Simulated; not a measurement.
# Li2O (111) on Al(111): work function and capacitance, part 2 of 7

Aim: how a film of Li2O (111) changes the work function of Al(111), and how thick it looks to a field.

Plane-wave DFT, PBE-D3(BJ), built-in PAW.

So far, work function, upper face (eV): step 2 (the bare metal) 4.06.

### Step 3. Film on the metal, relaxed, 25 atoms, units 1

System of this step: 1 unit of Li2O (111) on Al(111). The cell holds 25 atoms: 16 Al, 6 Li and 3 O. Its edges and angles: a = 5.658 Å, b = 5.658 Å, c = 28.509 Å, α = 90.0°, β = 90.0°, γ = 120.0°. Regions: metal, 16 atoms (16 Al); film, 9 atoms (6 Li and 3 O). Vacuum lies along c.

The structure is relaxed first, because levels and dipoles at a surface follow the positions of the outer atoms.

input.yaml reads:

```yaml
crystal:
  lattice:
    - [5.6583213099, 0.0, 0.0]
    - [-2.8291606562, 4.9002499864, 0.0]
    - [0.0, 0.0, 28.5086761203]
  atoms:
    - { symbol: Al, position: [0.0, 0.0, 0.3156933686] }
    - { symbol: Al, position: [0.0, 0.5, 0.3156933686] }
    - { symbol: Al, position: [0.5, 0.0, 0.3156933686] }
    - { symbol: Al, position: [0.5, 0.5, 0.3156933686] }
    - { symbol: Al, position: [0.33333333, 0.16666667, 0.3985149042] }
    - { symbol: Al, position: [0.33333333, 0.66666667, 0.3985149042] }
    - { symbol: Al, position: [0.83333333, 0.16666667, 0.3985149042] }
    - { symbol: Al, position: [0.83333333, 0.66666667, 0.3985149042] }
    - { symbol: Al, position: [0.16666667, 0.33333333, 0.4813364397] }
    - { symbol: Al, position: [0.16666667, 0.83333333, 0.4813364397] }
    - { symbol: Al, position: [0.66666667, 0.33333333, 0.4813364397] }
    - { symbol: Al, position: [0.66666667, 0.83333333, 0.4813364397] }
    - { symbol: Al, position: [0.0, 0.0, 0.5641579753] }
    - { symbol: Al, position: [0.0, 0.5, 0.5641579753] }
    - { symbol: Al, position: [0.5, 0.0, 0.5641579753] }
    - { symbol: Al, position: [0.5, 0.5, 0.5641579753] }
    - { symbol: Li, position: [0.1666666667, 0.3333333333, 0.6375251142] }
    - { symbol: Li, position: [0.4999999967, 3.3e-09, 0.6375251142] }
    - { symbol: Li, position: [0.8333333367, 0.6666666633, 0.6375251142] }
    - { symbol: O, position: [0.1666666667, 0.6666666733, 0.6609158728] }
    - { symbol: O, position: [0.4999999967, 0.3333333433, 0.6609158728] }
    - { symbol: O, position: [0.8333333367, 3.3e-09, 0.6609158728] }
    - { symbol: Li, position: [0.1666666667, 3.3e-09, 0.6843066314] }
    - { symbol: Li, position: [0.4999999967, 0.6666666733, 0.6843066314] }
    - { symbol: Li, position: [0.8333333367, 0.3333333333, 0.6843066314] }
kpoints:
  mp_grid: { grid: [6, 6, 1] }
hamiltonian:
  xc: pbe
  dispersion: d3bj
scf:
  occupations: { method: fermi_dirac, width: 0.1 }
  convergence: { dr2_threshold: 1.0e-09 }
efield:
  axis: 3
  dipole_correction: true
  ramp_position: 0.97
  ramp_width: 0.06
relax:
  f_tol: 0.005
  max_steps: 90
  constraints: [{ sites: [0, 1, 2, 3, 4, 5, 6, 7] }]
output:
  write_potential: true
  write_density: true
  volumetric_format: npy
```

Run with:

```bash
dft run input.yaml --threads 4 --pin off --max-ram 8192MiB --backend cpu --events-out ev --progress --plain --runs-dir out
```

Numbers of over 12 decimals in the logs are rounded to 6 here.

The program printed:

```text
[...]
Crystal: 25 atoms, lattice volume = 790.465 Å³
Basis set: ecut = 420 eV, 15479 PW (Γ), exchange–correlation on 80×80×384 points (8 copies of the dense FFT grid, shifted against one another)
Bands: 67, of which v1, the nominal top of the filled ones, is band 42 counted from 1 (41 counted from 0)
Symmetry: 3 space group operations
[...]
k-points: 8 of 36 (time reversal used)
[...]
SCF iter   1: F=—  HF=-11540.111969 eV  |F-HF|=—  |Δ(HF+E_count)|=         —  Δρ=1.65e-3  dr2=1.67e-1  ethr=1.77e-3  p=0.272 e·Å  D=6.22e-2 V/Å  ΔV_dip=-1.77 eV  dr2_dipole=1.19e-2  V_vac-E_F(+/−)=2.22/3.99 eV  ⟨swp⟩=10.9  Hψ=3276  notcnv=0  defer=16
[...]
SCF iter   9: F=-11540.105549 eV  HF=-11540.105549 eV  |F-HF|=4.64e-10  |Δ(HF+E_count)|=   1.37e-8  Δρ=1.71e-7  dr2=5.59e-10  ethr=1.19e-12  p=0.295 e·Å  D=6.75e-2 V/Å  ΔV_dip=-1.92 eV  dr2_dipole=2.32e-12  V_vac-E_F(+/−)=2.11/4.03 eV  ⟨swp⟩=8.8  Hψ=2862  notcnv=0
SCF 1 converged in 9 iterations: F = -11540.105549 eV  dr2 = 5.59e-10
[...]
relax step   1: F+E_penalty+E_count = -11540.10554880 eV  Δ(F+E_penalty+E_count) = +0.000e0 eV  max|allowed force component| = 3.078e0 eV/Å  Δτ_max = 0.0000 Å  (9 SCF iters, accepted)
[...]
SCF iter  10: F=-11540.754730 eV  HF=-11540.754730 eV  |F-HF|=2.91e-11  |Δ(HF+E_count)|=   2.62e-9  Δρ=5.72e-8  dr2=1.40e-10  ethr=1.19e-12  p=0.227 e·Å  D=5.20e-2 V/Å  ΔV_dip=-1.48 eV  dr2_dipole=1.99e-12  V_vac-E_F(+/−)=2.50/3.99 eV  ⟨swp⟩=8.0  Hψ=2598  notcnv=0
SCF 2 converged in 10 iterations: F = -11540.754730 eV  dr2 = 1.40e-10
[...]
relax step   2: F+E_penalty+E_count = -11540.75472975 eV  Δ(F+E_penalty+E_count) = -6.492e-1 eV  max|allowed force component| = 1.566e0 eV/Å  Δτ_max = 0.1917 Å  (10 SCF iters, accepted)
[...]
SCF iter  10: F=-11541.038205 eV  HF=-11541.038205 eV  |F-HF|=2.33e-10  |Δ(HF+E_count)|=   3.63e-9  Δρ=7.63e-8  dr2=5.58e-11  ethr=1.19e-12  p=0.170 e·Å  D=3.89e-2 V/Å  ΔV_dip=-1.11 eV  dr2_dipole=2.23e-12  V_vac-E_F(+/−)=2.87/3.98 eV  ⟨swp⟩=8.0  Hψ=2631  notcnv=0
SCF 3 converged in 10 iterations: F = -11541.038205 eV  dr2 = 5.58e-11
[...]
relax step   3: F+E_penalty+E_count = -11541.03820518 eV  Δ(F+E_penalty+E_count) = -2.835e-1 eV  max|allowed force component| = 2.904e-1 eV/Å  Δτ_max = 0.1671 Å  (10 SCF iters, accepted)
[...]
relax step   4: F+E_penalty+E_count = -11541.06606218 eV  Δ(F+E_penalty+E_count) = -2.786e-2 eV  max|allowed force component| = 1.365e-1 eV/Å  Δτ_max = 0.2000 Å  (10 SCF iters, accepted)
[...]
relax step   5: F+E_penalty+E_count = -11541.06447051 eV  Δ(F+E_penalty+E_count) = +1.592e-3 eV  max|allowed force component| = 9.120e-2 eV/Å  Δτ_max = 0.1060 Å  (9 SCF iters, rejected (line search))
[...]
relax step   6: F+E_penalty+E_count = -11541.07471103 eV  Δ(F+E_penalty+E_count) = -8.649e-3 eV  max|allowed force component| = 1.972e-2 eV/Å  Δτ_max = 0.0401 Å  (9 SCF iters, accepted)
SCF iter   1: F=—  HF=-11541.074830 eV  |F-HF|=—  |Δ(HF+E_count)|=         —  Δρ=1.01e-4  dr2=2.35e-4  ethr=1.04e-6  p=0.160 e·Å  D=3.67e-2 V/Å  ΔV_dip=-1.05 eV  dr2_dipole=2.07e-9  V_vac-E_F(+/−)=2.96/4.00 eV  ⟨swp⟩=2.1  Hψ=1005  notcnv=0  defer=54
[...]
SCF iter   7: F=-11541.074819 eV  HF=-11541.074819 eV  |F-HF|=6.60e-10  |Δ(HF+E_count)|=   4.03e-9  Δρ=8.36e-8  dr2=1.23e-10  ethr=1.19e-12  p=0.160 e·Å  D=3.67e-2 V/Å  ΔV_dip=-1.05 eV  dr2_dipole=3.08e-12  V_vac-E_F(+/−)=2.96/4.01 eV  ⟨swp⟩=8.0  Hψ=2703  notcnv=0
SCF 7 converged in 7 iterations: F = -11541.074819 eV  dr2 = 1.23e-10
relax step   7: F+E_penalty+E_count = -11541.07481916 eV  Δ(F+E_penalty+E_count) = -1.081e-4 eV  max|allowed force component| = 2.107e-3 eV/Å  Δτ_max = 0.0035 Å  (7 SCF iters, accepted)
NSCF: frozen V_eff on 8 k-points
the band table was solved once a step of the walk had ended and its energy, with any forces and stress, was formed, with the checks that follow a solve (3640 applications of the Hamiltonian). They found nothing against the state; the energy, forces and stress were not computed again (output.eigenvalues in the input reference)
WARN: The output density's exchange-correlation potential varies sharply where the density is thin. Do not read a vacuum level from v_tot or v_xc, or from such a field of the output density. On a cell that repeats whose density bears no net charge and no dipole along the vacuum's axis use v_es (v_loc + v_h of the components); under efield.dipole_correction with no amplitude use v_es + v_field, which holds any externa [...]
SCF converged after 7 iterations
Free energy (F): -11541.074819 eV
[...]
Internal energy: -11540.828054 eV  (E = F + TS)
E sigma→0 (E₀):  -11540.951437 eV
Entropy (-TS):   -0.246765 eV (-9.871 meV/atom)
Fermi energy:    1.070798 eV
Dipole field:    D = 0.036672 V/Å  (p = 0.160199 e·Å, saw-weighted, corrected)
Work function:   Φ+ = 2.9604 eV   Φ− = 4.0058 eV
[...]
--- Forces (eV/Å), atoms counted from 1 ---
  atom   1  Al    -0.00453928    -0.00597293     0.11845614
  atom   2  Al    -0.00290307     0.00691760     0.11845614
  atom   3  Al     0.00000000    -0.00000000     0.09995615
  atom   4  Al     0.00744235    -0.00094466     0.11845614
  atom   5  Al     0.00461075     0.00766212    -0.09177757
  atom   6  Al    -0.00894096     0.00016197    -0.09177757
  atom   7  Al     0.00433021    -0.00782409    -0.09177757
  atom   8  Al    -0.00000000    -0.00000000    -0.18359085
  atom   9  Al    -0.00000000     0.00000000     0.00059315
  atom  10  Al     0.00026497     0.00050707     0.00037507
  atom  11  Al     0.00030665    -0.00048301     0.00037507
  atom  12  Al    -0.00057162    -0.00002406     0.00037507
  atom  13  Al    -0.00009681     0.00037744     0.00035618
  atom  14  Al     0.00037527    -0.00010488     0.00035618
  atom  15  Al     0.00000000     0.00000000     0.00113127
  atom  16  Al    -0.00027847    -0.00027255     0.00035618
  atom  17  Li    -0.00000000     0.00000000    -0.00000166
  atom  18  Li    -0.00000000     0.00000000     0.00126674
  atom  19  Li    -0.00000000     0.00000000     0.00030525
  atom  20  O      0.00107351     0.00181349    -0.00095473
  atom  21  O      0.00103377    -0.00183644    -0.00095473
  atom  22  O     -0.00210729     0.00002295    -0.00095473
  atom  23  Li     0.00085594     0.00005087     0.00031626
  atom  24  Li    -0.00047203     0.00071583     0.00031626
  atom  25  Li    -0.00038392    -0.00076671     0.00031626
  max |Σ_I F_I| component: 2.59e-5 eV/Å
--- Band table (eV; the first three rows and the last of 8) ---
  k-point 0: bands = [... 38 lower, -0.5153, -0.1794, -0.1794, 0.6453, 0.8945, 1.0241, 1.0390, 1.0390, ... 21 higher]
  k-point 1: bands = [... 38 lower, -0.2506, -0.1075, -0.0438, 0.3225, 0.4672, 0.8033, 0.9142, 1.5638, ... 21 higher]
  k-point 2: bands = [... 38 lower, 0.1617, 0.2133, 0.7267, 1.2295, 1.3301, 1.3465, 1.7633, 1.8815, ... 21 higher]
  k-point 7: bands = [... 38 lower, -0.1963, 0.3915, 0.4049, 1.4867, 2.2149, 2.2658, 2.3416, 2.9478, ... 21 higher]
--- Relaxed structure (7 steps of the walk, 6 accepted, 0 SCFs on fresh bases) ---
  F+E_penalty+E_count = -11541.07481916 eV   max|allowed force component| = 2.107e-3 eV/Å
  atoms:
    - { symbol: Al, position: [-3.404683942231204e-17, 2.4066840601745654e-19, 0.3156933686] }
    - { symbol: Al, position: [-5.551115123125783e-17, 0.5, 0.3156933686] }
    - { symbol: Al, position: [0.500000, 3.7248102422325906e-17, 0.3156933686] }
    - { symbol: Al, position: [0.500000, 0.500000, 0.3156933686] }
    - { symbol: Al, position: [0.333333, 0.166667, 0.3985149042] }
    - { symbol: Al, position: [0.333333, 0.666667, 0.3985149042] }
    - { symbol: Al, position: [0.833333, 0.166667, 0.3985149042] }
    - { symbol: Al, position: [0.833333, 0.666667, 0.3985149042] }
    - { symbol: Al, position: [0.166667, 0.333333, 0.478590] }
    - { symbol: Al, position: [0.162916, 0.831801, 0.477872] }
    - { symbol: Al, position: [0.668884, 0.337084, 0.477872] }
    - { symbol: Al, position: [0.668199, 0.831116, 0.477872] }
    - { symbol: Al, position: [-0.00517112, 0.00020535, 0.561078] }
    - { symbol: Al, position: [0.00537647, 0.505171, 0.561078] }
    - { symbol: Al, position: [0.500000, 3.7248102422325906e-17, 0.554393] }
    - { symbol: Al, position: [0.499795, 0.494624, 0.561078] }
    - { symbol: Li, position: [0.166667, 0.333333, 0.650108] }
    - { symbol: Li, position: [0.500000, -1.5254693824186594e-17, 0.651035] }
    - { symbol: Li, position: [0.833333, 0.666667, 0.650018] }
    - { symbol: O, position: [0.165380, 0.665540, 0.673775] }
    - { symbol: O, position: [0.500161, 0.334620, 0.673775] }
    - { symbol: O, position: [0.834460, -0.000160577, 0.673775] }
    - { symbol: Li, position: [0.165096, -0.000170952, 0.694535] }
    - { symbol: Li, position: [0.500171, 0.665267, 0.694535] }
    - { symbol: Li, position: [0.834733, 0.334904, 0.694535] }
```

It took 2.1 min on 4 threads of Arm Neoverse N1, shared host; peak memory 1.6 GiB.

Step by step:

```
step  energy less that of the first step (eV)  largest force component (eV/Å)
   1                                   0.0000                          3.0783
   2                                  -0.6492                          1.5664
   3                                  -0.9327                          0.2904
   4                                  -0.9605                          0.1365
   5                                  -0.9589                          0.0912
   6                                  -0.9692                          0.0197
   7                                  -0.9693                          0.0021
```

Relaxation step 5 was tried and not accepted.

The run keeps the 3 symmetry operations that it works with, so distortions that break them were not tested.

The atoms that moved most (Å):

```
atom      dx      dy     dz  length
Li18   0.000   0.000  0.385   0.385
 O20  -0.004  -0.006  0.367   0.367
 O22   0.007  -0.001  0.367   0.367
 O21  -0.003   0.006  0.367   0.367
Li17   0.000   0.000  0.359   0.359
Li19   0.000   0.000  0.356   0.356
Li24   0.005  -0.007  0.292   0.292
Li23  -0.008  -0.001  0.292   0.292
```

This step gave:

- energy at zero smearing: -11540.9514 eV
- work function, upper face: 2.960 eV
- work function, lower face: 4.006 eV
- dipole along the normal: 0.1602 e·Å
- step between the vacuum levels: -1.045 eV

Running mean over 2.361 and then 2.667 Å of the planar mean; the ramp of the sawtooth is left out. The electron's electrostatic potential energy less the Fermi level by z:

```
z (Å)  electron's electrostatic potential energy less the Fermi level (eV)
  3.5                                                                 4.00
  4.0                                                                 4.00
  4.5                                                                 4.00
  5.0                                                                 3.97
  5.5                                                                 3.89
  6.0                                                                 3.62
  6.5                                                                 2.96
  7.0                                                                 1.87
  7.5                                                                0.424
  8.0                                                                -1.12
  8.5                                                                -2.56
  9.0                                                                -3.67
  9.5                                                                -4.35
 10.0                                                                -4.62
 10.5                                                                -4.71
 11.0                                                                -4.78
 11.5                                                                -4.86
 12.0                                                                -4.91
 12.5                                                                -4.93
 13.0                                                                -4.94
 13.5                                                                -4.92
 14.0                                                                -4.87
 14.5                                                                -4.81
 15.0                                                                -4.72
 15.5                                                                -4.44
 16.0                                                                -3.84
 16.5                                                                -3.06
 17.0                                                                -2.36
 17.5                                                                -1.92
 18.0                                                                -1.76
 18.5                                                                -1.83
 19.0                                                                -1.91
 19.5                                                                -1.69
 20.0                                                               -0.978
 20.5                                                               0.0435
 21.0                                                                 1.11
 21.5                                                                 2.00
 22.0                                                                 2.58
 22.5                                                                 2.84
 23.0                                                                 2.93
 23.5                                                                 2.95
 24.0                                                                 2.96
 24.5                                                                 2.96
 25.0                                                                 2.96
```

The relaxation took 7 steps and lowered the energy by 0.97 eV; the largest force on the free atoms ends at 0.0021 eV/Å.

The work function is now 2.96 eV, -1.10 eV from the bare metal.

### Step 4. Atoms held, 25 atoms, units 1, field 0.1 V/Å

A sawtooth potential applies the field, turning back in the middle of the vacuum. With the dipole correction the typed value is the field outside the slab. The induced dipole is small, so the SCF threshold is tight.

input.yaml reads:

```yaml
crystal:
  lattice:
    - [5.6583213037, 7.0e-10, 0.0]
    - [-2.8291606525, 4.9002499914, 0.0]
    - [0.0, 0.0, 28.5086761203]
  atoms:
    - { symbol: Al, position: [0.0, 0.0, 0.3156933686] }
    - { symbol: Al, position: [0.0, 0.5, 0.3156933686] }
    - { symbol: Al, position: [0.5, 0.0, 0.3156933686] }
    - { symbol: Al, position: [0.5, 0.5, 0.3156933686] }
    - { symbol: Al, position: [0.3333333333, 0.1666666667, 0.3985149042] }
    - { symbol: Al, position: [0.3333333333, 0.6666666667, 0.3985149042] }
    - { symbol: Al, position: [0.8333333333, 0.1666666667, 0.3985149042] }
    - { symbol: Al, position: [0.8333333333, 0.6666666667, 0.3985149042] }
    - { symbol: Al, position: [0.1666666667, 0.3333333333, 0.4785902966] }
    - { symbol: Al, position: [0.1629161861, 0.8318006242, 0.4778720103] }
    - { symbol: Al, position: [0.6688844381, 0.3370838139, 0.4778720103] }
    - { symbol: Al, position: [0.6681993758, 0.8311155619, 0.4778720103] }
    - { symbol: Al, position: [-0.0051711163, 0.0002053495, 0.561078178] }
    - { symbol: Al, position: [0.0053764658, 0.5051711163, 0.561078178] }
    - { symbol: Al, position: [0.5, 0.0, 0.5543929702] }
    - { symbol: Al, position: [0.4997946505, 0.4946235342, 0.561078178] }
    - { symbol: Li, position: [0.1666666667, 0.3333333333, 0.6501075592] }
    - { symbol: Li, position: [0.5, 0.0, 0.6510348652] }
    - { symbol: Li, position: [0.8333333333, 0.6666666667, 0.6500180403] }
    - { symbol: O, position: [0.1653795454, 0.6655401226, 0.673774778] }
    - { symbol: O, position: [0.5001605771, 0.3346204546, 0.673774778] }
    - { symbol: O, position: [0.8344598774, -0.0001605771, 0.673774778] }
    - { symbol: Li, position: [0.1650960822, -0.0001709525, 0.6945348555] }
    - { symbol: Li, position: [0.5001709525, 0.6652670347, 0.6945348555] }
    - { symbol: Li, position: [0.8347329653, 0.3349039178, 0.6945348555] }
kpoints:
  mp_grid: { grid: [6, 6, 1] }
hamiltonian:
  xc: pbe
  dispersion: d3bj
scf:
  occupations: { method: fermi_dirac, width: 0.1 }
  convergence: { dr2_threshold: 1.0e-10 }
efield:
  axis: 3
  dipole_correction: true
  ramp_position: 0.97
  ramp_width: 0.06
  amplitude: 0.1
output:
  write_potential: true
  write_density: true
  volumetric_format: npy
```

The program printed:

```text
[...]
Crystal: 25 atoms, lattice volume = 790.465 Å³
Basis set: ecut = 420 eV, 15479 PW (Γ)
Bands: 67, of which v1, the nominal top of the filled ones, is band 42 counted from 1 (41 counted from 0)
Symmetry: 3 space group operations
[...]
k-points: 8 of 36 (time reversal used)
[...]
SCF iter   1: F=—  HF=-11555.663016 eV  |F-HF|=—  |Δ(HF+E_count)|=         —  Δρ=5.72e-2  dr2=7.12e1  ethr=3.10e-3  p=0.215 e·Å  D=4.93e-2 V/Å  ΔV_dip=-1.41 eV  dr2_dipole=1.66e1  V_vac-E_F(+/−)=7.59/6.38 eV  ⟨swp⟩=11.8  Hψ=3393  notcnv=0  defer=15
[...]
SCF iter  15: F=-11541.101461 eV  HF=-11541.101461 eV  |F-HF|=4.91e-11  |Δ(HF+E_count)|=  2.73e-11  Δρ=4.87e-8  dr2=3.23e-11  ethr=1.00e-12  p=0.362 e·Å  D=8.28e-2 V/Å  ΔV_dip=-2.36 eV  dr2_dipole=4.10e-12  V_vac-E_F(+/−)=3.63/3.37 eV  ⟨swp⟩=27.5  Hψ=3617  notcnv=0
SCF 1 converged in 15 iterations: F = -11541.101461 eV  dr2 = 3.23e-11
[...]
SCF converged after 15 iterations
Free energy (F): -11541.101461 eV
[...]
Internal energy: -11540.854391 eV  (E = F + TS)
E sigma→0 (E₀):  -11540.977926 eV
Entropy (-TS):   -0.247070 eV (-9.883 meV/atom)
Fermi energy:    1.042662 eV
Dipole field:    D = 0.082800 V/Å  (p = 0.361704 e·Å, saw-weighted, corrected)
Work function:   not extracted (applied field tilts the vacuum); planar V_es + V_field profile in the machine report
[...]
--- Band table (eV; the first three rows and the last of 8) ---
  k-point 0: bands = [... 38 lower, -0.5182, -0.1739, -0.1739, 0.6182, 0.8659, 0.9959, 1.0115, 1.0115, ... 21 higher]
  k-point 1: bands = [... 38 lower, -0.2451, -0.1332, -0.0672, 0.2949, 0.4416, 0.7752, 0.8864, 1.5351, ... 21 higher]
  k-point 2: bands = [... 38 lower, 0.1374, 0.1892, 0.6993, 1.1997, 1.3019, 1.3186, 1.7351, 1.8526, ... 21 higher]
  k-point 7: bands = [... 38 lower, -0.2105, 0.3648, 0.3763, 1.4589, 2.1838, 2.2346, 2.3097, 2.9202, ... 21 higher]
```

Elapsed: 50 s, on 4 threads; peak memory 1.5 GiB; 3.1 min of CPU time.

Numbers from this step:

| Quantity | Value |
| --- | --- |
| energy at zero smearing | -11540.9779 eV |
| dipole along the normal | 0.3617 e·Å |

The dipole is 0.362 e·Å.

(Part 2 of 7 ends here.)

[Logs are printed without paths, hosts, clocks, repeated set-up lines and the standing remarks that a program may print on its own settings, such as how far it seeks lower states.]

[Hosts, paths, dates, database ids (printed as entryN), source tags and the programs' standing remarks are cut or masked in the printed files.]

[Maps of the electrostatic potential energy from the program leave out the sawtooth potential of an applied field or a dipole correction, so their vacuum need not be flat; planar profiles and work functions include it.]
